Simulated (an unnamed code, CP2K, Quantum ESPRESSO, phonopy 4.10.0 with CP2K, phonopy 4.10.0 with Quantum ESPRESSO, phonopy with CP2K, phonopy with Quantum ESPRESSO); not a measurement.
# SnCl2 (P-3m1): what a setting does to phonons from forces

Aim: how the phonons of SnCl2 (P-3m1) from displaced cells move with one setting.

Method: DFT LDA, scalar-relativistic, plane waves, JTH PAW pseudopotentials (first level), in Quantum ESPRESSO 7.5.

### 1. The starting structure

The cell holds 3 atoms: 1 Sn and 2 Cl. Its edges and angles: a = 4.050 Å, b = 4.050 Å, c = 20.000 Å, α = 90.0°, β = 90.0°, γ = 120.0°. Vacuum lies along c.

### 2. A first look

A cheap run with smearing and empty bands tells whether the crystal has a gap, which sets the smearing width and the k meshes later on.

This step: DFT LDA, scalar-relativistic, plane waves, PAW; PAW set soft_1 (unnamed code).

input.yaml reads:

```yaml
crystal:
  lattice:
    - [4.05, 0.0, 0.0]
    - [-2.025, 3.5074, 0.0]
    - [0.0, 0.0, 20.0]
  atoms:
    - { symbol: Sn, position: [0.0, 0.0, 0.5] }
    - { symbol: Cl, position: [0.333333, 0.666667, 0.5675] }
    - { symbol: Cl, position: [0.666667, 0.333333, 0.4325] }
kpoints:
  mp_grid: { grid: [6, 6, 1] }
hamiltonian:
  xc: lda
  pseudopotentials: { kind: paw, paw: { folder: soft_1 }, xc_functional: pbe }
scf:
  occupations: { method: gaussian, width: 0.1 }
output:
  forces: true
  stress: true
  eigenvalues: true
```

Launch:

```console
dft run input.yaml --threads 4 --pin off --max-ram 9216MiB --backend cpu --events-out ev --progress --plain --runs-dir out
```

Numbers of over 12 decimals in the logs are rounded to 6 here.

Log:

```text
Warning: the atoms were moved onto the symmetric positions of the space group found under crystal.symmetry.tolerance 1.0e-5 (fractional; no operation is sought that the atoms, as they stand in a round, miss by more than twice it, and no atom is moved by as much as it), and the run uses the moved positions. Before a round's move an operation carried an atom to 4.05e-6 Å from where it should land, the largest such dist [...]
Engine: dft, x86_64-unknown-linux-gnu
Pseudopotentials: kind: paw
Pseudopotential: Sn, paw, valence charge 14, recommended cutoff 420 eV (normal), soft_1/Sn.paw
Pseudopotential: Cl, paw, valence charge 7, recommended cutoff 420 eV (normal), soft_1/Cl.paw
Functional definition: SPW92
  exchange = slater_x
  correlation = pw_c
Crystal: 3 atoms, lattice volume = 284.099 Å³
Basis set: ecut = 420 eV, 5539 PW (Γ)
Bands: 18, of which v1, the nominal top of the filled ones, is band 14 counted from 1 (13 counted from 0)
[...]
E_core_change = 0.805875  (= ΣΔE_core)
  E_smearing   = -0.000000  (= −TS)
  E_closure    = -0.000000  (closes the sum)
  Σ components = -7970.148475   (vs F -7970.148475, Δ=0.00e0)
--- Forces (eV/Å), atoms counted from 1 ---
  atom   1  Sn     0.00000000     0.00000000     0.00000000
  atom   2  Cl     0.00000000    -0.00000000     0.90866532
  atom   3  Cl    -0.00000000     0.00000000    -0.90866532
  max |Σ_I F_I| component: 3.70e-17 eV/Å
--- Stress (GPa, compression-positive) ---
        1.849636       0.000000       0.000000
        0.000000       1.849636       0.000000
        0.000000       0.000000       1.384240
  P = ⅓ Tr σ = 1.6945 GPa (16.945 kbar)
--- Band table (eV; the first three rows and the last of 7) ---
  k-point 0: bands = [... 10 lower, -5.9572, -5.9572, -5.5905, -4.1454, -1.2888, 0.7362, 0.7362, 2.5876]
  k-point 1: bands = [... 10 lower, -6.1895, -5.7658, -5.5435, -3.5920, -0.6398, 0.5950, 1.1251, 2.9354]
  k-point 2: bands = [... 10 lower, -6.4105, -5.7331, -5.5765, -3.3713, -0.1719, 1.7326, 1.7852, 3.3443]
  k-point 6: bands = [... 10 lower, -7.1025, -5.6412, -5.6412, -2.8746, 1.6703, 1.7270, 1.7270, 4.0210]
[key lines of the parts left out:]
SCF converged after 7 iterations
Free energy (F): -7970.148475 eV
Fermi energy:    -2.079548 eV
```

It took 1.5 s on 4 threads of Intel Xeon at 2.70GHz, shared host; peak memory 0.48 GiB; 4 s of CPU time.

Worked out from the results:

```
gap on the k-mesh : 1.586 eV
area per atom     : 4.735 Å²
```

A gap of 1.6 eV opens on this mesh, so the crystal is taken as an insulator.

### 3. Relaxing the cell, Quantum ESPRESSO LDA

A level has its own equilibrium cell, which is sought here; levels that aren't relaxed below take the first one's cell. Plane waves with JTH PAW potentials: the basis doesn't move with the atoms and converges with the cutoff.

This step: DFT LDA, scalar-relativistic, plane waves, JTH PAW pseudopotentials (Quantum ESPRESSO 7.5).

relax.py reads:

```python
import os
import numpy as np
from ase.io import read, write
from ase.calculators.espresso import Espresso, EspressoProfile
from ase.constraints import FixSymmetry
from ase.optimize import BFGS
from ase.filters import FrechetCellFilter

def calculator(label):
    return Espresso(profile=EspressoProfile(command='mpirun -n 4 pw.x -nk 4', pseudo_dir=os.path.abspath('pseudo')), directory=label,
                    pseudopotentials={'Sn': 'Sn.upf', 'Cl': 'Cl.upf'}, kpts=(6, 6, 1),
                    input_data=dict(ecutwfc=54.0, ecutrho=270.0, occupations='smearing', smearing='gaussian', degauss=0.002, conv_thr=1e-10,
                                    mixing_beta=0.7, electron_maxstep=200, tprnfor=True, tstress=True, disk_io='none'))

atoms = read('POSCAR')
atoms.set_constraint(FixSymmetry(atoms, symprec=1e-3))
atoms.calc = calculator('relax')
opt = BFGS(FrechetCellFilter(atoms, mask=[1, 1, 0, 0, 0, 1]), trajectory='relax.traj')
if not opt.run(fmax=0.002, steps=80):
    raise RuntimeError('relaxation not converged')
print('cell', atoms.cell.cellpar().round(4), 'volume per atom', round(atoms.get_volume() / len(atoms), 4))
```

POSCAR reads:

```
Sn Cl
 1.0000000000000000
     4.0499999999999998    0.0000000000000000    0.0000000000000000
    -2.0249999999999999    3.5074000000000001    0.0000000000000000
     0.0000000000000000    0.0000000000000000   20.0000000000000000
 Sn  Cl 
   1   2
Direct
  0.0000000000000000  0.0000000000000000  0.5000000000000000
  0.3333330000000000  0.6666670000000000  0.5675000000000000
  0.6666670000000000  0.3333330000000000  0.4325000000000001
```

Launch:

```console
python relax.py
```

Log:

```text
[banners, grids, parts of the stress and lines that vanish by symmetry left out]
[clock times left out]
Step          Energy          fmax
BFGS:    0    -7956.828504        1.066695
BFGS:    1    -7956.880920        0.874419
BFGS:    2    -7957.008549        0.146102
BFGS:    3    -7957.011391        0.070344
[...]
BFGS:   10    -7957.014936        0.002398
BFGS:   11    -7957.014966        0.000150
cell [  4.117   4.117  20.     90.     90.    120.   ] volume per atom 97.8588
```

Hardware: 4 MPI ranks.

Relaxation path:

```
step  energy less that of the first step (eV)  largest force (eV/Å)  volume (Å³)
   1                                   0.0000                0.9128       284.10
   2                                  -0.0524                0.7677       287.00
   3                                  -0.1800                0.1461       301.31
   4                                  -0.1829                0.0703       303.19
   5                                  -0.1832                0.0550       303.41
   6                                  -0.1838                0.0310       303.36
   7                                  -0.1847                0.0036       302.44
   8                                  -0.1858                0.0389       299.82
   9                                  -0.1864                0.0441       296.26
  10                                  -0.1864                0.0184       293.79
  11                                  -0.1864                0.0024       293.48
  12                                  -0.1865                0.0002       293.58
```

```
cell as run  before  after  change
      a (Å)   4.050  4.117  +1.7 %
      b (Å)   4.050  4.117  +1.7 %
```

The atoms that moved most (Å, along periodic axes as changes of fractional coordinates times the final cell, across vacuum about the mean position):

```
atom     dx     dy      dz  length
 Cl2  0.000  0.000   0.152   0.152
 Cl3  0.000  0.000  -0.152   0.152
```

Final coordinates:

```
Sn Cl
1.0
     4.11699    0.00000    0.00000
    -2.05850    3.56542    0.00000
     0.00000    0.00000   20.00000
Sn Cl
1 2
Direct
  0.00000 0.00000 0.50000
  0.33333 0.66667 0.57508
  0.66667 0.33333 0.42492
```

Worked out from the results:

```
area per atom : 4.893 Å²
```

The cutoff is raised for this step, since the stress converges more slowly than the forces and a low one would shrink the cell.

### 4. Forces on displaced atoms, Quantum ESPRESSO LDA (own cell)

At the zone centre all cells move alike, so single atoms of the unit cell are moved, by 0.02 Å along the few directions that symmetry leaves unlike. A plane-wave run of another program serves as the yardstick of the series.

forces.py reads:

```python
import os
import numpy as np
from ase.io import read, write
from ase.calculators.espresso import Espresso, EspressoProfile
from glob import glob

def calculator(label):
    return Espresso(profile=EspressoProfile(command='mpirun -n 4 pw.x -nk 4', pseudo_dir=os.path.abspath('pseudo')), directory=label,
                    pseudopotentials={'Sn': 'Sn.upf', 'Cl': 'Cl.upf'}, kpts=(6, 6, 1),
                    input_data=dict(ecutwfc=40.0, ecutrho=200.0, occupations='smearing', smearing='gaussian', degauss=0.002, conv_thr=1e-10,
                                    mixing_beta=0.7, electron_maxstep=200, tprnfor=True, tstress=False, disk_io='none'))

forces = []
for name in sorted(glob('POSCAR-*')):
    atoms = read(name, format='vasp')
    atoms.calc = calculator(name.replace('POSCAR', 'disp'))
    forces.append(atoms.get_forces())
    print(name, 'energy', round(atoms.get_potential_energy(), 6), 'eV  largest force', round(float(abs(forces[-1]).max()), 5), 'eV/A', flush=True)
np.save('forces.npy', np.array(forces))
```

POSCAR reads:

```
Sn Cl
 1.0000000000000000
     4.1169945937395873    0.0000000000000000    0.0000000000000000
    -2.0584972968697937    3.5654219054216765    0.0000000000000000
     0.0000000000000000    0.0000000000000000   20.0000000000000000
 Sn  Cl 
   1   2
Direct
  0.0000000000000000  0.0000000000000000  0.5000000000000000
  0.3333333333333333  0.6666666666666666  0.5750763000000000
  0.6666666666666665  0.3333333333333333  0.4249237000000000
```

displace.py reads:

```python
import phonopy
from phonopy.interface.calculator import read_crystal_structure, write_supercells_with_displacements

cell, info = read_crystal_structure('POSCAR', interface_mode='vasp')
ph = phonopy.Phonopy(cell, supercell_matrix=[1, 1, 1], primitive_matrix='P')
ph.generate_displacements(distance=0.02, is_diagonal=False)
write_supercells_with_displacements('vasp', ph.supercell, ph.supercells_with_displacements)
ph.save('phonopy_disp.yaml')
print(len(ph.supercells_with_displacements), 'displaced supercells of', len(ph.supercell), 'atoms')
```

Launch:

```console
python displace.py
python forces.py
```

Log:

```text
POSCAR-001 energy -7956.993116 eV  largest force 0.01771 eV/A
POSCAR-002 energy -7956.991824 eV  largest force 0.14689 eV/A
POSCAR-003 energy -7956.992949 eV  largest force 0.03459 eV/A
POSCAR-004 energy -7956.99253 eV  largest force 0.0772 eV/A
POSCAR-005 energy -7956.992496 eV  largest force 0.07935 eV/A
```

Hardware: 4 MPI ranks.

The largest force components lie between 0.018 and 0.15 eV/Å. The forces are taken at 40 Ry, well under the cutoff of the relaxation, so they carry a larger basis error.

### 5. Force constants by phonopy, Quantum ESPRESSO LDA (own cell)

Forces over shifts give the constants, symmetry fills in the rest, and the drift of the forces is removed so that the acoustic modes vanish at Γ.

phonons.py reads:

```python
import numpy as np
import phonopy

ph = phonopy.load('phonopy_disp.yaml', produce_fc=False, is_nac=False)
f = np.load('forces.npy')
ph.forces = f - f.mean(axis=1, keepdims=True)
ph.produce_force_constants()
ph.symmetrize_force_constants()
ph.run_qpoints([[0, 0, 0]])
print('THz', np.round(ph.qpoints.frequencies[0], 3))
ph.set_irreps([0, 0, 0], degeneracy_tolerance=0.05)
ph.show_irreps()
```

Launch:

```console
python phonons.py
```

Log:

```text
THz [-0.    -0.     0.     2.201  2.201  4.566  4.566  5.371  6.35 ]

-------------------------------
  Irreducible representations
-------------------------------
q-point: [0. 0. 0.]
Point group: -3m
Point group at q-point: -3m

Original rotation matrices:

     1         2         3         4         5         6
 --------  --------  --------  --------  --------  --------
  1  0  0  -1  0  0   0 -1  0   0  1  0  -1  1  0   1 -1  0
  0  1  0   0 -1  0   1 -1  0  -1  1  0  -1  0  0   1  0  0
  0  0  1   0  0 -1   0  0  1   0  0 -1   0  0  1   0  0 -1

     7         8         9        10        11        12
 --------  --------  --------  --------  --------  --------
  0  1  0   0 -1  0   1 -1  0  -1  1  0  -1  0  0   1  0  0
  1  0  0  -1  0  0   0 -1  0   0  1  0  -1  1  0   1 -1  0
  0  0 -1   0  0  1   0  0 -1   0  0  1   0  0 -1   0  0  1

Transformation matrix:

 1.000 -0.000  0.000
 0.000  1.000  0.000
 0.000  0.000  1.000

Rotation matrices after transformation matrix:

     E         i        C3        S6        C3        S6
 --------  --------  --------  --------  --------  --------
  1  0  0  -1  0  0   0 -1  0   0  1  0  -1  1  0   1 -1  0
  0  1  0   0 -1  0   1 -1  0  -1  1  0  -1  0  0   1  0  0
  0  0  1   0  0 -1   0  0  1   0  0 -1   0  0  1   0  0 -1

    C2'       sgd       C2'       sgd       C2'       sgd
 --------  --------  --------  --------  --------  --------
  0  1  0   0 -1  0   1 -1  0  -1  1  0  -1  0  0   1  0  0
  1  0  0  -1  0  0   0 -1  0   0  1  0  -1  1  0   1 -1  0
  0  0 -1   0  0  1   0  0 -1   0  0  1   0  0 -1   0  0  1

Character table:

  1 (  -0.000): Not found. Try adjusting tolerance value in IRREPS.
    ( 3,   0.0) ( 3, 180.0) ( 0,   0.0) ( 0,   0.0) ( 0,   0.0) ( 0,   0.0)
    ( 1, 180.0) ( 1,   0.0) ( 1, 180.0) ( 1,   0.0) ( 1, 180.0) ( 1,   0.0)

  4 (   2.201): Eu
    ( 2,   0.0) ( 2, 180.0) ( 1, 180.0) ( 1,   0.0) ( 1, 180.0) ( 1,   0.0)
    ( 0,   0.0) ( 0,   0.0) ( 0,   0.0) ( 0,   0.0) ( 0,   0.0) ( 0,   0.0)

  6 (   4.566): Eg
    ( 2,   0.0) ( 2,   0.0) ( 1, 180.0) ( 1, 180.0) ( 1, 180.0) ( 1, 180.0)
    ( 0,   0.0) ( 0,   0.0) ( 0,   0.0) ( 0,   0.0) ( 0,   0.0) ( 0,   0.0)

  8 (   5.371): A1g
    ( 1,   0.0) ( 1,   0.0) ( 1,   0.0) ( 1,   0.0) ( 1,   0.0) ( 1,   0.0)
    ( 1,   0.0) ( 1,   0.0) ( 1,   0.0) ( 1,   0.0) ( 1,   0.0) ( 1,   0.0)

  9 (   6.350): A2u
    ( 1,   0.0) ( 1, 180.0) ( 1,   0.0) ( 1, 180.0) ( 1,   0.0) ( 1, 180.0)
    ( 1, 180.0) ( 1,   0.0) ( 1, 180.0) ( 1,   0.0) ( 1, 180.0) ( 1,   0.0)
```

Numbers from this step:

```
highest optical zone-centre mode (no LO-TO term) : 211.8 cm⁻¹
lowest optical zone-centre mode                  : 73.42 cm⁻¹
```

No LO-TO term; unit eigenvectors of the mass-weighted matrix. Modes at Γ, with each element's share of the kinetic energy:

```
mode  frequency (cm⁻¹)  Sn %  Cl %
   1               0.0    63    37
   2               0.0    63    37
   3               0.0    63    37
   4              73.4    37    63
   5              73.4    37    63
   6             152.3     0   100
   7             152.3     0   100
   8             179.2     0   100
   9             211.8    37    63
```

Displacements in mode 5 (73.4 cm⁻¹), the largest set to 1:
```
Sn1  0.00  0.60  0.00
Cl2  0.00 -1.00  0.00
Cl3  0.00 -1.00  0.00
```

Displacements in mode 6 (152.3 cm⁻¹), the largest set to 1:
```
Sn1  0.00  0.00  0.00
Cl2 -0.01 -1.00  0.00
Cl3  0.01  1.00  0.00
```

The lowest optical mode at Γ lies at 73 cm⁻¹.

### 6. Forces on displaced atoms, k mesh 8×8×1

Forces are sums over the zone, so the k mesh is scanned at a fixed cell. Gaussian orbitals (DZVP-MOLOPT-SR-GTH) carry the states and a plane-wave grid the density; both limit the forces.

This step: DFT LDA, Gaussian and plane waves, DZVP-MOLOPT-SR-GTH basis, GTH pseudopotentials (CP2K 2026.2).

forces.py reads:

```python
import os
import numpy as np
from ase.io import read, write
from ase.units import Rydberg
from ase.calculators.cp2k import CP2K
from glob import glob

INP = '''&FORCE_EVAL
 &DFT
  &XC
   &XC_FUNCTIONAL PADE
   &END
  &END
  &MGRID
   REL_CUTOFF 60
  &END
  &QS
   EPS_DEFAULT 1E-12
  &END
  &KPOINTS
   SCHEME MONKHORST-PACK 8 8 1
   GAMMA_CENTERED T
  &END
  &SCF
   EPS_SCF 2E-8
   SCF_GUESS ATOMIC
   ADDED_MOS 8
   &DIAGONALIZATION
   &END
   &MIXING
    METHOD BROYDEN_MIXING
    ALPHA 0.2
    NBUFFER 10
   &END
   &SMEAR
    METHOD FERMI_DIRAC
    ELECTRONIC_TEMPERATURE 300
   &END
  &END
 &END
&END'''

def calculator(label):
    return CP2K(command='mpirun -n 4 cp2k.psmp -s', label=label, xc=None, basis_set='DZVP-MOLOPT-SR-GTH', basis_set_file='BASIS_MOLOPT',
                potential_file='GTH_POTENTIALS', pseudo_potential='GTH-PADE', cutoff=800 * Rydberg, max_scf=200,
                stress_tensor=False, print_level='MEDIUM', inp=INP)

forces = []
for name in sorted(glob('POSCAR-*')):
    atoms = read(name, format='vasp')
    atoms.calc = calculator(name.replace('POSCAR', 'disp'))
    forces.append(atoms.get_forces())
    print(name, 'energy', round(atoms.get_potential_energy(), 6), 'eV  largest force', round(float(abs(forces[-1]).max()), 5), 'eV/A', flush=True)
    atoms.calc.close()
np.save('forces.npy', np.array(forces))
```

POSCAR is that of step 4.

displace.py is that of step 4.

Launch:

```console
python displace.py
python forces.py
```

Log:

```text
POSCAR-001 energy -914.533092 eV  largest force 0.0622 eV/A
POSCAR-002 energy -914.531766 eV  largest force 0.15206 eV/A
POSCAR-003 energy -914.532928 eV  largest force 0.06269 eV/A
POSCAR-004 energy -914.533712 eV  largest force 0.07602 eV/A
POSCAR-005 energy -914.531244 eV  largest force 0.14267 eV/A
```

The largest force components lie between 0.062 and 0.15 eV/Å.

### 7. Force constants by phonopy, k mesh 8×8×1

phonons.py is that of step 5.

Launch:

```console
python phonons.py
```

Log:

```text
THz [-0.    -0.     0.     2.315  2.315  4.628  4.628  5.436  6.47 ]

-------------------------------
  Irreducible representations
-------------------------------
q-point: [0. 0. 0.]
Point group: -3m
Point group at q-point: -3m

Original rotation matrices:

     1         2         3         4         5         6
 --------  --------  --------  --------  --------  --------
  1  0  0  -1  0  0   0 -1  0   0  1  0  -1  1  0   1 -1  0
  0  1  0   0 -1  0   1 -1  0  -1  1  0  -1  0  0   1  0  0
  0  0  1   0  0 -1   0  0  1   0  0 -1   0  0  1   0  0 -1

     7         8         9        10        11        12
 --------  --------  --------  --------  --------  --------
[...]
Transformation matrix:

 1.000 -0.000  0.000
 0.000  1.000  0.000
 0.000  0.000  1.000

Rotation matrices after transformation matrix:

     E         i        C3        S6        C3        S6
 --------  --------  --------  --------  --------  --------
[...]
C2'       sgd       C2'       sgd       C2'       sgd
 --------  --------  --------  --------  --------  --------
[...]
1  0  0  -1  0  0   0 -1  0   0  1  0  -1  1  0   1 -1  0
  0  0 -1   0  0  1   0  0 -1   0  0  1   0  0 -1   0  0  1

Character table:

  1 (  -0.000): Not found. Try adjusting tolerance value in IRREPS.
    ( 3,   0.0) ( 3, 180.0) ( 0,   0.0) ( 0,   0.0) ( 0,   0.0) ( 0,   0.0)
    ( 1, 180.0) ( 1,   0.0) ( 1, 180.0) ( 1,   0.0) ( 1, 180.0) ( 1,   0.0)

  4 (   2.315): Eu
    ( 2,   0.0) ( 2, 180.0) ( 1, 180.0) ( 1,   0.0) ( 1, 180.0) ( 1,   0.0)
[...]
6 (   4.628): Eg
[...]
8 (   5.436): A1g
[...]
9 (   6.470): A2u
    ( 1,   0.0) ( 1, 180.0) ( 1,   0.0) ( 1, 180.0) ( 1,   0.0) ( 1, 180.0)
    ( 1, 180.0) ( 1,   0.0) ( 1, 180.0) ( 1,   0.0) ( 1, 180.0) ( 1,   0.0)
```

The highest optical mode goes from 212 cm⁻¹ in the first run to 216 cm⁻¹ in the same cell.

### 8. Side by side: Quantum ESPRESSO LDA JTH PAW 40 (own cell) and CP2K LDA DZVP-MOLOPT-SR-GTH 800, k 8x8x1

Modes are matched by rank at each shared wavevector, so modes of unlike symmetry can be paired where their order differs.

Worked out from the results:

- root-mean-square difference: 3.11 cm⁻¹
- largest difference: 3.98 cm⁻¹

Mode numbers are those of the first run; the acoustic modes at Γ are left out. Frequencies side by side, by row:

```
q (reciprocal lattice)  mode  Quantum ESPRESSO LDA JTH PAW 40 (own cell) (cm⁻¹)  CP2K LDA DZVP-MOLOPT-SR-GTH 800, k 8x8x1 (cm⁻¹)
                 0 0 0     4                                              73.42                                            77.23
                 0 0 0     5                                              73.42                                            77.23
                 0 0 0     6                                              152.3                                            154.4
                 0 0 0     7                                              152.3                                            154.4
                 0 0 0     8                                              179.2                                            181.3
                 0 0 0     9                                              211.8                                            215.8
```

The largest difference on the solved modes is 4.0 cm⁻¹, 1.9 % of the first level's highest frequency, between 212 and 216 cm⁻¹ as paired by rank.

### 9. Forces on displaced atoms, k mesh 2×2×1

Edit forces.py of step 6 so:

```diff
@@ -20,3 +20,3 @@
   &KPOINTS
-   SCHEME MONKHORST-PACK 8 8 1
+   SCHEME MONKHORST-PACK 2 2 1
    GAMMA_CENTERED T
```

POSCAR is that of step 6.

displace.py is that of step 6.

Launch:

```console
python displace.py
python forces.py
```

Log:

```text
POSCAR-001 energy -914.519368 eV  largest force 0.23177 eV/A
POSCAR-002 energy -914.518337 eV  largest force 0.28878 eV/A
POSCAR-003 energy -914.519117 eV  largest force 0.23202 eV/A
POSCAR-004 energy -914.514186 eV  largest force 0.2958 eV/A
POSCAR-005 energy -914.523473 eV  largest force 0.22484 eV/A
```

Hardware: 4 MPI ranks.

The largest force components lie between 0.22 and 0.30 eV/Å.

[end of part 1 of 2]

[Host names and launcher messages were left out of these logs when they were recorded.]

[Logs are printed without paths, hosts, clocks, repeated set-up lines and the standing remarks that a program may print on its own settings, such as how far it seeks lower states.]

[Hosts, paths, dates, database ids (printed as entryN), source tags and the programs' standing remarks are cut or masked in the printed files.]
